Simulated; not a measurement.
# Simulated STM of W(100)-c(2x2)-Mn surface alloy, part 4 of 5

What would an STM show on W(100)-c(2x2)-Mn surface alloy at several biases?

Plane-wave DFT, PBE, built-in PAW (the session's first sound run).

So far, work function, upper face (eV): step 2 (relaxing the slab, PBE) 3.82; step 3 (images and spectra, PBE) 3.78; step 4 (another functional: hamiltonian.xc = "lda") 4.12.

## Step 5: Another functional: hamiltonian.xc = "rpbe"

This step: plane-wave DFT, RPBE, built-in PAW; Tersoff-Hamann images, but for the change named below.

The geometry is kept and the functional is RPBE; other changes against the main runs: but for the change named below files.

Input file input.yaml:

```yaml
crystal:
  lattice:
    - [4.4689148571, 0.0, 0.0]
    - [0.0, 4.4689148571, 0.0]
    - [0.0, 0.0, 23.62]
  atoms:
    - { symbol: W, position: [0.0, 0.0, 0.3598645216] }
    - { symbol: W, position: [0.5, 0.5, 0.3598645216] }
    - { symbol: W, position: [0.0, 0.5, 0.4267569856] }
    - { symbol: W, position: [0.5, 0.0, 0.4267569856] }
    - { symbol: W, position: [0.0, 0.0, 0.4929439949] }
    - { symbol: W, position: [0.5, 0.5, 0.4948677269] }
    - { symbol: W, position: [0.0, 0.5, 0.5628097218] }
    - { symbol: W, position: [0.5, 0.0, 0.5628097218] }
    - { symbol: W, position: [0.0, 0.0, 0.621516554] }
    - { symbol: Mn, position: [0.5, 0.5, 0.6287268198], spin: 3.5 }
magnetization:
  spin_polarized: true
kpoints:
  mp_grid: { grid: [14, 14, 1] }
hamiltonian:
  xc: rpbe
scf:
  occupations: { method: fermi_dirac, width: 0.05 }
  convergence: { dr2_threshold: 1.0e-09 }
  n_extra_bands: 22
efield:
  axis: 3
  dipole_correction: true
  ramp_position: 0.97
  ramp_width: 0.06
output:
  band_densities: [{ e_range: [-0.5, 0] }, { e_range: [0, 0.5] }]
  write_potential: true
  write_density: true
  volumetric_format: npy
```

Launch:

```sh
> dft run input.yaml --threads 4 --pin off --max-ram 12288MiB --backend cpu --events-out ev --progress --plain --runs-dir out
```

Numbers of over 12 decimals in the logs are rounded to 6 here.

Log:

```text
[...]
Crystal: 10 atoms, lattice volume = 471.720 Å³
Basis set: ecut = 420 eV, 9263 PW (Γ)
Bands: 93, of which v1, the nominal top of the filled ones, is band 71 counted from 1 (70 counted from 0)
Symmetry: 8 space group operations
k-points: 36 of 196
[...]
Starting moments: Σ|m| = 3.5 μB on 1 of 10 sites
[...]
SCF iter   1: F=—  HF=-97479.062183 eV  |F-HF|=—  |Δ(HF+E_count)|=         —  Δρ=2.60e-2 (↑2.44e-2 ↓2.60e-2)  dr2=6.74e1  dr2_m=6.68e-1  M=4.499 μB ∫|m|=4.634 μB  β_m=1.00  ethr=3.10e-3  p=-0.000 e·Å  D=-4.68e-8 V/Å  ΔV_dip=0.00 eV  dr2_dipole=2.59e0  V_vac-E_F(+/−)=6.70/6.70 eV  ⟨swp⟩=9.2  Hψ=31735  notcnv=0  defer=72
[...]
SCF iter  19: F=-97472.875611 eV  HF=-97472.875611 eV  |F-HF|=6.55e-10  |Δ(HF+E_count)|=   3.04e-9  Δρ=1.99e-7 (↑1.99e-7 ↓1.54e-7)  dr2=7.34e-10  dr2_m=4.97e-11  M=4.389 μB ∫|m|=5.061 μB  ethr=1.00e-12  p=0.048 e·Å  D=1.83e-2 V/Å  ΔV_dip=-0.43 eV  dr2_dipole=1.14e-10  V_vac-E_F(+/−)=3.61/4.05 eV  ⟨swp⟩=12.6  Hψ=34051  notcnv=0
SCF 1 converged in 19 iterations: F = -97472.875611 eV  dr2 = 7.34e-10
[...]
SCF converged after 19 iterations
Magnetization: 4.3886 μB (72.6943 up, 68.3057 down)
Absolute magnetization: 5.0645 μB (∫|ρ↑−ρ↓|, with the PAW one-centre terms)
[...]
Per-site moments (μB) at R_I (Å): [(0.014566, 1.128864), (0.114427, 1.128864), (-0.023764, 1.124910), (-0.023764, 1.124910), (-0.00513739, 1.124910), (0.080282, 1.134799), (-0.075842, 1.084774), (-0.075842, 1.084774), (0.168999, 1.084774), (3.770056, 1.123404)]
Free energy (F): -97472.875611 eV
[...]
Internal energy: -97472.797874 eV  (E = F + TS)
E sigma→0 (E₀):  -97472.836742 eV
Entropy (-TS):   -0.077738 eV (-7.774 meV/atom)
Fermi energy:    4.833610 eV
Dipole field:    D = 0.018335 V/Å  (p = 0.047796 e·Å, saw-weighted, corrected)
Work function:   Φ+ = 3.6138 eV   Φ− = 4.0469 eV
[...]
--- Band table (eV; the first three rows and the last of 72) ---
  k-point 0 ↑: bands = [... 67 lower, 4.0177, 4.5063, 4.5215, 4.5536, 4.5536, 5.1133, 5.5501, 5.7731, ... 18 higher]
  k-point 1 ↑: bands = [... 67 lower, 4.0613, 4.1992, 4.5114, 4.5162, 4.8765, 5.1207, 5.4891, 5.5238, ... 18 higher]
  k-point 2 ↑: bands = [... 67 lower, 4.0548, 4.0806, 4.4237, 4.4817, 4.8765, 5.1963, 5.3211, 5.5372, ... 18 higher]
  k-point 35 ↓: bands = [... 67 lower, 4.6092, 4.8790, 5.2704, 5.2704, 5.4722, 5.8166, 5.9274, 6.0215, ... 18 higher]
--- Band densities, each state counted as filled ---
  window                                       electrons  max residual (eV)  cut levels
  e_range: [-0.5, 0]                 2.556122 + 2.239796             3.0e-6           0
  e_range: [0, 0.5]                  1.811224 + 2.469388             9.4e-5           0
```

Run time: 3.7 min. Hardware: 4 threads of Arm Neoverse V1, shared host; peak memory 3.4 GiB.

Numbers from this step:

```
energy at zero smearing        : -97472.8367 eV
total moment                   : 4.389 μB
work function, upper face      : 3.614 eV
work function, lower face      : 4.047 eV
dipole along the normal        : 0.04780 e·Å
decay constant at -0.5 V       : 1.001 Å⁻¹
decay constant at +0.5 V       : 0.8891 Å⁻¹
step between the vacuum levels : -0.4331 eV
```

Tip height over the top atom over a1 and a2. Constant current at the density 7.423e-04 e/Å^3, sample bias -0.5 V.

Values in Å, 12 rows by 16 columns, each cell a mean:
```
2.48 2.48 2.47 2.46 2.46 2.45 2.45 2.44 2.44 2.45 2.45 2.45 2.46 2.47 2.48 2.48
2.47 2.47 2.47 2.47 2.47 2.47 2.47 2.47 2.47 2.47 2.47 2.47 2.47 2.47 2.47 2.47
2.46 2.46 2.47 2.48 2.49 2.50 2.51 2.52 2.52 2.52 2.51 2.50 2.48 2.47 2.47 2.46
2.45 2.45 2.47 2.49 2.51 2.54 2.56 2.57 2.57 2.56 2.55 2.53 2.50 2.48 2.46 2.45
2.44 2.45 2.47 2.50 2.53 2.57 2.59 2.61 2.61 2.60 2.58 2.55 2.52 2.49 2.46 2.44
2.44 2.45 2.47 2.51 2.55 2.58 2.61 2.63 2.63 2.62 2.60 2.57 2.53 2.49 2.46 2.44
2.44 2.45 2.47 2.51 2.54 2.58 2.61 2.62 2.63 2.62 2.59 2.56 2.53 2.49 2.46 2.44
2.44 2.45 2.47 2.50 2.53 2.56 2.58 2.60 2.60 2.59 2.57 2.54 2.51 2.48 2.46 2.45
2.45 2.46 2.47 2.48 2.50 2.52 2.54 2.55 2.55 2.55 2.53 2.51 2.49 2.48 2.46 2.45
2.47 2.47 2.47 2.47 2.48 2.49 2.50 2.50 2.50 2.50 2.49 2.48 2.48 2.47 2.47 2.47
2.48 2.48 2.47 2.47 2.46 2.46 2.46 2.46 2.46 2.46 2.46 2.46 2.46 2.47 2.47 2.48
2.49 2.48 2.47 2.46 2.45 2.45 2.44 2.44 2.44 2.44 2.44 2.45 2.46 2.47 2.48 2.48
```
Columns: a1 from 0 to 0.967; rows upwards: a2 from 0 to 0.967.

Tip height over the top atom over a1 and a2. Constant current at the density 7.709e-04 e/Å^3, sample bias -0.5 V, tip polarisation 0.4 along the up spin.

Ten even steps from '_' (2.40 Å) to '@' (2.71 Å), each cell a mean:
```
____________________________________________________________
____________________________________________________________
________________..............::..............______________
____________......::::::--------------::::::......__________
__________....::::------==============------::::....________
________....::::--====++++++******++++++====--::::....______
________..::::--==++++****##########****++++==--::::..______
________..::--==++++**####%%%%%%%%%%####**++++==--::..______
______....::--==++**##%%%%%%@@@@@@%%%%%%##**++==--::....____
______..::::--==++**##%%@@@@@@@@@@@@@@%%##**++==--::::..____
______..::--==++**####%%@@@@@@@@@@@@@@%%####**++==--::..____
______..::::==++****##%%@@@@@@@@@@@@@@%%##****++==::::..____
______....::--==++**##%%%%@@@@@@@@@@%%%%##**++==--::....____
______....::--==++****##%%%%%%%%%%%%%%##****++==--::....____
________..::::--==++++**##############**++++==--::::..______
________....::----====++++**********++++====----::....______
__________....::::----======++++++======----::::....________
____________......::::------------------::::......__________
______________..........::::::::::::::..........____________
________________________..............______________________
____________________________________________________________
____________________________________________________________
```
Columns: a1 from 0 to 0.967; rows upwards: a2 from 0 to 0.967.

Tip height over the top atom over a1 and a2. Constant current at the density 1.821e-03 e/Å^3, sample bias +0.5 V.

Ten even steps from '0' (2.33 Å) to '9' (2.75 Å), each cell a mean:
```
999988765443211111234456788999
999887765433211111233456778899
888877665432211111223456677888
887776654332111011123345667778
776665544322110001122344556667
555554433221100000112233445555
444443322211000000011222334444
333332221110000000001112223333
222221111100000000000111112222
111111110000000000000001111111
111111000000000000000000011111
111111100000000000000000111111
222111111000000000000011111122
332222211110000000001111222223
444433322211000000011222333444
555544433221100000112233444555
666665543322110001122334556666
777776554332111011123345567777
888877655432211111223455677888
999887765432211111223456778899
999988765443211111234456788999
999988765543211111234556788999
```
Columns: a1 from 0 to 0.967; rows upwards: a2 from 0 to 0.967.

Tip height over the top atom over a1 and a2. Constant current at the density 1.684e-03 e/Å^3, sample bias +0.5 V, tip polarisation 0.4 along the up spin.

Values in Å, 12 rows by 16 columns, each cell a mean:
```
2.71 2.70 2.67 2.62 2.56 2.49 2.43 2.38 2.37 2.40 2.45 2.52 2.58 2.64 2.68 2.71
2.67 2.66 2.63 2.59 2.53 2.48 2.42 2.39 2.38 2.40 2.45 2.50 2.56 2.61 2.65 2.67
2.60 2.59 2.57 2.53 2.50 2.46 2.42 2.40 2.39 2.41 2.44 2.47 2.51 2.55 2.58 2.60
2.51 2.51 2.49 2.48 2.46 2.43 2.42 2.41 2.40 2.41 2.42 2.44 2.47 2.49 2.50 2.51
2.42 2.42 2.42 2.42 2.42 2.41 2.41 2.41 2.41 2.41 2.41 2.42 2.42 2.42 2.42 2.42
2.37 2.38 2.38 2.39 2.40 2.40 2.41 2.41 2.41 2.41 2.41 2.40 2.40 2.39 2.38 2.38
2.39 2.39 2.40 2.40 2.41 2.41 2.41 2.41 2.41 2.41 2.41 2.41 2.40 2.40 2.39 2.39
2.45 2.45 2.45 2.44 2.43 2.42 2.41 2.41 2.41 2.41 2.42 2.43 2.44 2.44 2.45 2.45
2.55 2.54 2.53 2.50 2.47 2.44 2.42 2.40 2.40 2.41 2.43 2.46 2.49 2.51 2.53 2.55
2.63 2.62 2.59 2.56 2.51 2.46 2.42 2.40 2.39 2.41 2.44 2.49 2.53 2.58 2.61 2.63
2.69 2.68 2.65 2.60 2.54 2.48 2.43 2.39 2.38 2.40 2.45 2.51 2.57 2.63 2.67 2.69
2.72 2.71 2.67 2.62 2.56 2.49 2.43 2.38 2.37 2.40 2.45 2.52 2.59 2.65 2.69 2.72
```
Columns: a1 from 0 to 0.967; rows upwards: a2 from 0 to 0.967.

Site moment by atom:

```tsv
atom	site moment (μB)
W1	0.01
W2	0.11
W3	-0.02
W4	-0.02
W5	-0.01
W6	0.08
W7	-0.08
W8	-0.08
W9	0.17
Mn10	3.77
```

The work function comes to 3.61 eV, -0.16 eV from the first level.

## Step 6: A changed input

This step: plane-wave DFT, PBE, built-in PAW; Tersoff-Hamann images.

A run with a changed input: it repeats the earlier run that gave the images with kpoints.mp_grid.grid from [14, 14, 1] to [4, 4, 1]; its output block differs too.

input.yaml: that of step 5 with these lines changed.

```diff
@@ -19,5 +19,5 @@
 kpoints:
-  mp_grid: { grid: [14, 14, 1] }
+  mp_grid: { grid: [4, 4, 1] }
 hamiltonian:
-  xc: rpbe
+  xc: pbe
 scf:
```

Log:

```text
[...]
Crystal: 10 atoms, lattice volume = 471.720 Å³
Basis set: ecut = 420 eV, 9263 PW (Γ)
Bands: 93, of which v1, the nominal top of the filled ones, is band 71 counted from 1 (70 counted from 0)
Symmetry: 8 space group operations
k-points: 6 of 16
[...]
Starting moments: Σ|m| = 3.5 μB on 1 of 10 sites
[...]
SCF iter   1: F=—  HF=-97359.439418 eV  |F-HF|=—  |Δ(HF+E_count)|=         —  Δρ=2.61e-2 (↑2.44e-2 ↓2.61e-2)  dr2=7.02e1  dr2_m=6.29e-1  M=4.527 μB ∫|m|=4.650 μB  β_m=1.00  ethr=3.10e-3  p=-0.000 e·Å  D=-4.68e-8 V/Å  ΔV_dip=0.00 eV  dr2_dipole=3.26e0  V_vac-E_F(+/−)=6.74/6.74 eV  ⟨swp⟩=9.2  Hψ=5147  notcnv=0  defer=10
[...]
SCF iter  19: F=-97353.129638 eV  HF=-97353.129638 eV  |F-HF|=1.89e-10  |Δ(HF+E_count)|=  5.24e-10  Δρ=1.03e-7 (↑1.03e-7 ↓8.20e-8)  dr2=3.24e-10  dr2_m=1.63e-11  M=4.200 μB ∫|m|=4.907 μB  ethr=1.00e-12  p=0.060 e·Å  D=2.30e-2 V/Å  ΔV_dip=-0.54 eV  dr2_dipole=2.20e-11  V_vac-E_F(+/−)=3.74/4.28 eV  ⟨swp⟩=12.3  Hψ=5038  notcnv=0
SCF 1 converged in 19 iterations: F = -97353.129638 eV  dr2 = 3.24e-10
[...]
SCF converged after 19 iterations
Magnetization: 4.2005 μB (72.6002 up, 68.3998 down)
Absolute magnetization: 4.9108 μB (∫|ρ↑−ρ↓|, with the PAW one-centre terms)
[...]
Per-site moments (μB) at R_I (Å): [(-0.052457, 1.128864), (0.055170, 1.128864), (-0.013258, 1.124910), (-0.013258, 1.124910), (-0.010724, 1.124910), (0.059040, 1.134799), (-0.063044, 1.084774), (-0.063044, 1.084774), (0.172822, 1.084774), (3.756125, 1.123404)]
Free energy (F): -97353.129638 eV
[...]
Internal energy: -97353.067922 eV  (E = F + TS)
E sigma→0 (E₀):  -97353.098780 eV
Entropy (-TS):   -0.061716 eV (-6.172 meV/atom)
Fermi energy:    4.665141 eV
Dipole field:    D = 0.023034 V/Å  (p = 0.060047 e·Å, saw-weighted, corrected)
Work function:   Φ+ = 3.7391 eV   Φ− = 4.2832 eV
[...]
--- Band table (eV; the first three rows and the last of 12) ---
  k-point 0 ↑: bands = [... 67 lower, 3.8955, 4.3958, 4.4358, 4.4446, 4.4446, 4.9533, 5.4274, 5.6556, ... 18 higher]
  k-point 1 ↑: bands = [... 67 lower, 3.5388, 3.6814, 4.2127, 4.3455, 4.3986, 5.0864, 5.3013, 5.3770, ... 18 higher]
  k-point 2 ↑: bands = [... 67 lower, 3.0924, 3.5493, 3.5992, 3.9184, 4.4878, 4.5543, 4.5680, 4.7268, ... 18 higher]
  k-point 5 ↓: bands = [... 67 lower, 4.4892, 4.7365, 5.1340, 5.1340, 5.2959, 5.6754, 5.7803, 5.8983, ... 18 higher]
--- Band densities, each state counted as filled ---
  window                                       electrons  max residual (eV)  cut levels
  e_range: [-0.5, 0]                 2.937500 + 2.687500             2.7e-6           0
  e_range: [0, 0.5]                  1.562500 + 2.250000             6.8e-6           0
```

The job ended after 31 s (4 threads; peak memory 1.4 GiB; 1.9 min of CPU time).

```tsv
quantity	this run	earlier run	difference
work function, upper face (eV)	3.739	3.777	-0.038
work function, lower face (eV)	4.283	4.202	0.081
dipole along the normal (e·Å)	0.06005	0.04682	0.013
total moment (μB)	4.200	4.260	-0.060
decay constant at -0.5 V (Å⁻¹)	1.084	1.038	0.046
corrugation at -0.5 V, setpoint from 2.5 Å (Å)	0.3402	0.1755	0.16
corrugation at -0.5 V, setpoint from 2.5 Å, polarised tip (Å)	0.5191	0.2720	0.25
decay constant at +0.5 V (Å⁻¹)	0.9141	0.9292	-0.015
corrugation at +0.5 V, setpoint from 2.5 Å (Å)	0.4550	0.3874	0.068
```

What moves beyond 0.01 in its unit (for the dipole 0.5 % and 5e-5 e·Å, for corrugations under 0.1 Å a tenth of their size): dipole along the normal (+0.0132 e·Å), corrugation at -0.5 V, setpoint from 2.5 Å, polarised tip (+0.247 Å), corrugation at -0.5 V, setpoint from 2.5 Å (+0.165 Å), work function, lower face (+0.0815 eV) and corrugation at +0.5 V, setpoint from 2.5 Å (+0.0676 Å), among others.

The change shows in the results, which are not taken further.

(Continued in part 5 of 5.)

[Logs are printed without paths, hosts, clocks, repeated set-up lines and the standing remarks that a program may print on its own settings, such as how far it seeks lower states.]

[Hosts, paths, dates, database ids (printed as entryN), source tags and the programs' standing remarks are cut or masked in the printed files.]
